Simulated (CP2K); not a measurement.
# Core excitations of cyanooxirane, part 2 of 3

Aim: the absorption lines of gas-phase cyanooxirane (C K and O K edges), atom by atom, and how they depend on functional, basis and the core-level correction.

CP2K 2026.2; core excitations of cyanooxirane by linear-response TDDFT with core-valence separation.

So far. Step 2 (Relaxing the start structure): The optimisation converged. Bond lengths (Å): N1–C2 1.164, C2–C3 1.446, C3–C4 1.481, C3–O5 1.448, C4–O5 1.443, C–H 1.092.

### Step 4. GW2X correction, C K edge

Level of this step: core excitations by linear-response TDDFT with core-valence separation, all-electron GAPW, PBEh(45%), GW2X correction of the core level (CP2K).

Changed: GW2X switched on. The orbitals of the earlier run with this functional and basis are copied in, so most of the SCF is skipped.

Input file run.inp:

```
&GLOBAL
  PROJECT mol
  RUN_TYPE ENERGY
  PRINT_LEVEL LOW
  PREFERRED_DIAG_LIBRARY SCALAPACK
&END GLOBAL
&FORCE_EVAL
  &DFT
    BASIS_SET_FILE_NAME EMSL_BASIS_SETS
    POTENTIAL_FILE_NAME POTENTIAL
    AUTO_BASIS RI_XAS MEDIUM
    CHARGE 0
    &MGRID
      CUTOFF 300
      REL_CUTOFF 50
      NGRIDS 5
    &END MGRID
    &QS
      METHOD GAPW
    &END QS
    &POISSON
      PERIODIC NONE
      PSOLVER WAVELET
    &END POISSON
    &SCF
      SCF_GUESS RESTART
      EPS_SCF 1.0E-07
      MAX_SCF 60
    &END SCF
    &XC
      &XC_FUNCTIONAL
        &HYB_GGA_XC_PBEH
          _BETA 0.45
        &END HYB_GGA_XC_PBEH
      &END XC_FUNCTIONAL
      &HF
        FRACTION 0.45
        &MEMORY
          MAX_MEMORY 4800
        &END MEMORY
      &END HF
    &END XC
    &XAS_TDP
      &DONOR_STATES
        DEFINE_EXCITED BY_INDEX
        ATOM_LIST 2 3 4
        STATE_TYPES 1s 1s 1s
        N_SEARCH 5
        LOCALIZE
      &END DONOR_STATES
      TAMM_DANCOFF T
      N_EXCITED 30
      GRID C 150 200
      &KERNEL
        RI_REGION 3
        &XC_FUNCTIONAL
          &HYB_GGA_XC_PBEH
            _BETA 0.45
          &END HYB_GGA_XC_PBEH
        &END XC_FUNCTIONAL
        &EXACT_EXCHANGE
          FRACTION 0.45
        &END EXACT_EXCHANGE
      &END KERNEL
      &GW2X
      &END GW2X
    &END XAS_TDP
    &LOCALIZE
    &END LOCALIZE
  &END DFT
  &SUBSYS
    &CELL
      ABC 13 13 13
      PERIODIC NONE
    &END CELL
    &TOPOLOGY
      &CENTER_COORDINATES
      &END CENTER_COORDINATES
    &END TOPOLOGY
    &COORD
      N     2.596651   -0.355149   -0.282087
      C     1.506499    0.031541   -0.150538
      C     0.156127    0.527430    0.000422
      C    -0.990066   -0.411148    0.000743
      O    -0.521902    0.179526    1.231565
      H     0.004076    1.555653   -0.339066
      H    -0.794507   -1.480554   -0.105646
      H    -1.956877   -0.047298   -0.355392
    &END COORD
    &KIND N
      BASIS_SET aug-cc-pVDZ
      POTENTIAL ALL
    &END KIND
    &KIND C
      BASIS_SET aug-cc-pVDZ
      POTENTIAL ALL
    &END KIND
    &KIND O
      BASIS_SET aug-cc-pVDZ
      POTENTIAL ALL
    &END KIND
    &KIND H
      BASIS_SET aug-cc-pVDZ
      POTENTIAL ALL
    &END KIND
  &END SUBSYS
&END FORCE_EVAL
```

Command:

```
$ OMP_NUM_THREADS=2 cp2k.psmp -i run.inp -o run.out
```

Numbers of over 12 decimals in the logs are rounded to 6 here.

What it wrote:

```text
 [... SCF ...]
 Total energy:                                              -245.783699
 [...]
  # Start of calculations for donor state of type 1s for atom   3 of kind C
    The following localized MO(s) have been associated with the donor state(s)
    based on the overlap with the components of a minimal STO basis:
                                             Spin   MO index     overlap(sum)
                                                1          3          0.99081
    The next best overlap for spin 1 is 0.00000 for MO with index    1
    Mulliken population analysis retricted to the associated MO(s) yields:
                                                  Spin  MO index     charge
                                                     1         3      0.991
    - GW2X correction for donor MO with spin  1 and MO index    3:
                             iteration                convergence (eV)
                                     1                       11.560152
                                     2                        1.407091
                                     3                        0.009991
      Final GW2X shift for this donor MO (eV):   6.104681
    Calculations done:
    First singlet XAS excitation energy (eV):                290.822564
    Ionization potentials for XPS (GW2X):                    295.329459
  # Start of calculations for donor state of type 1s for atom   4 of kind C
    The following localized MO(s) have been associated with the donor state(s)
    based on the overlap with the components of a minimal STO basis:
                                             Spin   MO index     overlap(sum)
                                                1          4          0.99211
    The next best overlap for spin 1 is 0.00000 for MO with index    1
    Mulliken population analysis retricted to the associated MO(s) yields:
                                                  Spin  MO index     charge
                                                     1         4      0.992
    - GW2X correction for donor MO with spin  1 and MO index    4:
                             iteration                convergence (eV)
                                     1                       11.341817
[...]
Final GW2X shift for this donor MO (eV):   6.307124
    Calculations done:
    First singlet XAS excitation energy (eV):                290.742630
    Ionization potentials for XPS (GW2X):                    294.819515
  # Computing the RI 3-center Exchange integrals for batch    2(/   2) of 1 atoms of kind: C
  # Start of calculations for donor state of type 1s for atom   2 of kind C
    The following localized MO(s) have been associated with the donor state(s)
    based on the overlap with the components of a minimal STO basis:
                                             Spin   MO index     overlap(sum)
                                                1          5          0.99794
    The next best overlap for spin 1 is 0.00000 for MO with index    1
    Mulliken population analysis retricted to the associated MO(s) yields:
                                                  Spin  MO index     charge
                                                     1         5      0.998
    - GW2X correction for donor MO with spin  1 and MO index    5:
                             iteration                convergence (eV)
[...]
3                        0.011493
                                     4                        0.000001
      Final GW2X shift for this donor MO (eV):   6.658010
    Calculations done:
    First singlet XAS excitation energy (eV):                288.836341
    Ionization potentials for XPS (GW2X):                    294.265077
  !===========================================================================!
  !     End of TDDFPT driven X-rays absorption spectroscopy calculations      !
  !===========================================================================!
 ENERGY| Total FORCE_EVAL ( QS ) energy [hartree]           -244.611791
```

The job ended after 21 s (2 threads of Arm Neoverse V2, shared host; peak memory 1.5 GiB; 35 s of CPU time).

The closing ENERGY line (-244.612 Ha) differs from the SCF total energy (-245.784 Ha); it is printed after the GW2X step and isn't used here.

Against PBEh(45%) in aug-cc-pVDZ, the leading lines move by +6.66 eV (C2, to 288.84), +6.10 eV (C3, to 290.82) and +6.30 eV (C4, to 290.74).

```csv
atom,GW2X shift (eV),core ionisation energy (eV),leading line (eV),term value (eV)
C2,6.66,294.27,288.84,5.43
C3,6.10,295.33,290.82,4.51
C4,6.31,294.82,290.74,4.08
```

### Step 5. O K edge, PBEh(45%), aug-cc-pVDZ

One atom of each bonding pattern is excited: O5 (bonded to 2 C).

Changes to run.inp since step 4:

```diff
@@ -45,4 +45,4 @@
         DEFINE_EXCITED BY_INDEX
-        ATOM_LIST 2 3 4
-        STATE_TYPES 1s 1s 1s
+        ATOM_LIST 5
+        STATE_TYPES 1s
         N_SEARCH 5
@@ -52,3 +52,3 @@
       N_EXCITED 30
-      GRID C 150 200
+      GRID O 150 200
       &KERNEL
@@ -64,4 +64,2 @@
       &END KERNEL
-      &GW2X
-      &END GW2X
     &END XAS_TDP
```

What it wrote:

```text
 [... SCF ...]
 Total energy:                                              -245.783699
 [...]
  # Start of calculations for donor state of type 1s for atom   5 of kind O
    The following localized MO(s) have been associated with the donor state(s)
    based on the overlap with the components of a minimal STO basis:
                                             Spin   MO index     overlap(sum)
                                                1          1          0.99678
    The next best overlap for spin 1 is 0.00000 for MO with index    1
    Mulliken population analysis retricted to the associated MO(s) yields:
                                                  Spin  MO index     charge
                                                     1         1      0.997
    Calculations done:
    First singlet XAS excitation energy (eV):                529.973211
  !===========================================================================!
  !     End of TDDFPT driven X-rays absorption spectroscopy calculations      !
  !===========================================================================!
 ENERGY| Total FORCE_EVAL ( QS ) energy [hartree]           -245.783699
```

The job ended after 12 s (2 threads; peak memory 1.4 GiB).

142 basis functions. The leading line of an atom is its first one with 35 % of the strongest within 2.5 eV of its lowest line over the strength cut. The first lines with a strength over 0.0015, states within 0.01 eV together:

```csv
atom,energy (eV),states,"strength, one atom"
O5 (bonded to 2 C),529.97,1,0.0405
,531.14,1,0.0385
,532.64,1,0.0017
,534.58,1,0.0109
,535.02,1,0.0036
,535.22,1,0.0049
,535.52,1,0.0022
```

On this uncorrected scale the thresholds (GW2X ionisation energy less its shift, from the run below) lie at O5 534.7 eV; lines above them are discretised continuum.

Broadened with Gaussians of full width 0.5 eV, alike atoms added (oscillator strength per eV; rows of zeros left out):

```csv
E (eV),sum
529.50,0.007
529.75,0.044
530.00,0.075
530.25,0.033
530.50,0.004
530.75,0.014
531.00,0.058
531.25,0.063
531.50,0.017
531.75,0.001
532.25,0.001
532.50,0.002
532.75,0.003
533.00,0.001
533.25,0.001
533.50,0.002
533.75,0.002
534.00,0.001
534.25,0.006
534.50,0.020
534.75,0.020
535.00,0.016
535.25,0.015
535.50,0.011
535.75,0.010
536.00,0.012
536.25,0.010
536.50,0.006
536.75,0.003
537.00,0.002
537.25,0.005
537.50,0.008
537.75,0.007
538.00,0.004
538.25,0.008
538.50,0.017
538.75,0.015
539.00,0.004
539.25,0.002
539.50,0.004
539.75,0.005
540.00,0.008
540.25,0.013
```

### Step 6. GW2X correction, O K edge

Changed: GW2X switched on. The orbitals of the earlier run with this functional and basis are copied in, so most of the SCF is skipped.

Changes to run.inp since step 5:

```diff
@@ -64,2 +64,4 @@
       &END KERNEL
+      &GW2X
+      &END GW2X
     &END XAS_TDP
```

What it wrote:

```text
 [... SCF ...]
 Total energy:                                              -245.783699
 [...]
  # Start of calculations for donor state of type 1s for atom   5 of kind O
    The following localized MO(s) have been associated with the donor state(s)
    based on the overlap with the components of a minimal STO basis:
                                             Spin   MO index     overlap(sum)
                                                1          1          0.99678
[...]
4                        0.000084
      Final GW2X shift for this donor MO (eV):   4.672629
    Calculations done:
    First singlet XAS excitation energy (eV):                534.645840
    Ionization potentials for XPS (GW2X):                    539.388635
  !===========================================================================!
  !     End of TDDFPT driven X-rays absorption spectroscopy calculations      !
  !===========================================================================!
 ENERGY| Total FORCE_EVAL ( QS ) energy [hartree]           -244.611791
```

The job ended after 14 s (2 threads; peak memory 1.4 GiB; 22 s of CPU time).

The closing ENERGY line (-244.612 Ha) differs from the SCF total energy (-245.784 Ha); it is printed after the GW2X step and isn't used here.

Against PBEh(45%) in aug-cc-pVDZ, the leading line moves by +4.68 eV, to 534.65 eV.

```csv
atom,GW2X shift (eV),core ionisation energy (eV),leading line (eV),term value (eV)
O5,4.67,539.39,534.65,4.74
```

### Step 7. Another functional, C K edge

Changed: functional from PBEh(45%) to PBE.

Input file run.inp:

```
&GLOBAL
  PROJECT mol
  RUN_TYPE ENERGY
  PRINT_LEVEL LOW
  PREFERRED_DIAG_LIBRARY SCALAPACK
&END GLOBAL
&FORCE_EVAL
  &DFT
    BASIS_SET_FILE_NAME EMSL_BASIS_SETS
    POTENTIAL_FILE_NAME POTENTIAL
    AUTO_BASIS RI_XAS MEDIUM
    CHARGE 0
    &MGRID
      CUTOFF 300
      REL_CUTOFF 50
      NGRIDS 5
    &END MGRID
    &QS
      METHOD GAPW
    &END QS
    &POISSON
      PERIODIC NONE
      PSOLVER WAVELET
    &END POISSON
    &SCF
      SCF_GUESS ATOMIC
      EPS_SCF 1.0E-07
      MAX_SCF 60
    &END SCF
    &XC
      &XC_FUNCTIONAL
        &PBE
        &END PBE
      &END XC_FUNCTIONAL
    &END XC
    &XAS_TDP
      &DONOR_STATES
        DEFINE_EXCITED BY_INDEX
        ATOM_LIST 2 3 4
        STATE_TYPES 1s 1s 1s
        N_SEARCH 5
        LOCALIZE
      &END DONOR_STATES
      TAMM_DANCOFF T
      N_EXCITED 30
      GRID C 150 200
      &KERNEL
        RI_REGION 3
        &XC_FUNCTIONAL
          &PBE
          &END PBE
        &END XC_FUNCTIONAL
      &END KERNEL
    &END XAS_TDP
    &LOCALIZE
    &END LOCALIZE
  &END DFT
  &SUBSYS
    &CELL
      ABC 13 13 13
      PERIODIC NONE
    &END CELL
    &TOPOLOGY
      &CENTER_COORDINATES
      &END CENTER_COORDINATES
    &END TOPOLOGY
    &COORD
      N     2.596651   -0.355149   -0.282087
      C     1.506499    0.031541   -0.150538
      C     0.156127    0.527430    0.000422
      C    -0.990066   -0.411148    0.000743
      O    -0.521902    0.179526    1.231565
      H     0.004076    1.555653   -0.339066
      H    -0.794507   -1.480554   -0.105646
      H    -1.956877   -0.047298   -0.355392
    &END COORD
    &KIND N
      BASIS_SET aug-cc-pVDZ
      POTENTIAL ALL
    &END KIND
    &KIND C
      BASIS_SET aug-cc-pVDZ
      POTENTIAL ALL
    &END KIND
    &KIND O
      BASIS_SET aug-cc-pVDZ
      POTENTIAL ALL
    &END KIND
    &KIND H
      BASIS_SET aug-cc-pVDZ
      POTENTIAL ALL
    &END KIND
  &END SUBSYS
&END FORCE_EVAL
```

What it wrote:

```text
 [... SCF ...]
 Total energy:                                              -245.775169
 [...]
  # Start of calculations for donor state of type 1s for atom   3 of kind C
    The following localized MO(s) have been associated with the donor state(s)
    based on the overlap with the components of a minimal STO basis:
                                             Spin   MO index     overlap(sum)
                                                1          3          0.98671
[...]
Mulliken population analysis retricted to the associated MO(s) yields:
                                                  Spin  MO index     charge
                                                     1         5      0.998
    Calculations done:
    First singlet XAS excitation energy (eV):                269.334132
  !===========================================================================!
  !     End of TDDFPT driven X-rays absorption spectroscopy calculations      !
  !===========================================================================!
 ENERGY| Total FORCE_EVAL ( QS ) energy [hartree]           -245.775169
```

Elapsed: 49 s, on 2 threads; peak memory 1.1 GiB.

Against PBEh(45%) in aug-cc-pVDZ, the leading lines move by -12.85 eV (C2, to 269.33), -13.83 eV (C3, to 270.89) and -14.26 eV (C4, to 270.18); the strength of C2's goes from 0.0468 to 0.0150, so the two may not be the same state. The next line of C2 over the strength cut lies 0.50 eV higher, against 0.25.

### Step 8. Another functional, O K edge

Changed: functional from PBEh(45%) to PBE. The orbitals of the earlier run with this functional and basis are copied in, so most of the SCF is skipped.

Changes to run.inp since step 5:

```diff
@@ -31,12 +31,5 @@
       &XC_FUNCTIONAL
-        &HYB_GGA_XC_PBEH
-          _BETA 0.45
-        &END HYB_GGA_XC_PBEH
+        &PBE
+        &END PBE
       &END XC_FUNCTIONAL
-      &HF
-        FRACTION 0.45
-        &MEMORY
-          MAX_MEMORY 4800
-        &END MEMORY
-      &END HF
     &END XC
@@ -56,9 +49,5 @@
         &XC_FUNCTIONAL
-          &HYB_GGA_XC_PBEH
-            _BETA 0.45
-          &END HYB_GGA_XC_PBEH
+          &PBE
+          &END PBE
         &END XC_FUNCTIONAL
-        &EXACT_EXCHANGE
-          FRACTION 0.45
-        &END EXACT_EXCHANGE
       &END KERNEL
```

What it wrote:

```text
 [... SCF ...]
 Total energy:                                              -245.775169
 [...]
  # Start of calculations for donor state of type 1s for atom   5 of kind O
    The following localized MO(s) have been associated with the donor state(s)
    based on the overlap with the components of a minimal STO basis:
                                             Spin   MO index     overlap(sum)
                                                1          1          0.99551
    The next best overlap for spin 1 is 0.00000 for MO with index    1
    Mulliken population analysis retricted to the associated MO(s) yields:
                                                  Spin  MO index     charge
                                                     1         1      0.996
    Calculations done:
    First singlet XAS excitation energy (eV):                511.010465
  !===========================================================================!
  !     End of TDDFPT driven X-rays absorption spectroscopy calculations      !
  !===========================================================================!
 ENERGY| Total FORCE_EVAL ( QS ) energy [hartree]           -245.775169
```

Elapsed: 6.9 s, on 2 threads; peak memory 1.1 GiB.

Against PBEh(45%) in aug-cc-pVDZ, the leading line moves by -18.96 eV, to 511.01 eV; the strength of O5's goes from 0.0405 to 0.0127, so the two may not be the same state. The next line of O5 over the strength cut lies 0.87 eV higher, against 1.17.

(Continued in part 3 of 3.)

[Banner, clock and machine lines of the logs are left out without a mark of their own.]

[Logs are printed without paths, hosts, clocks, repeated set-up lines and the standing remarks that a program may print on its own settings, such as how far it seeks lower states.]

[Hosts, paths, dates, database ids (printed as entryN), source tags and the programs' standing remarks are cut or masked in the printed files.]
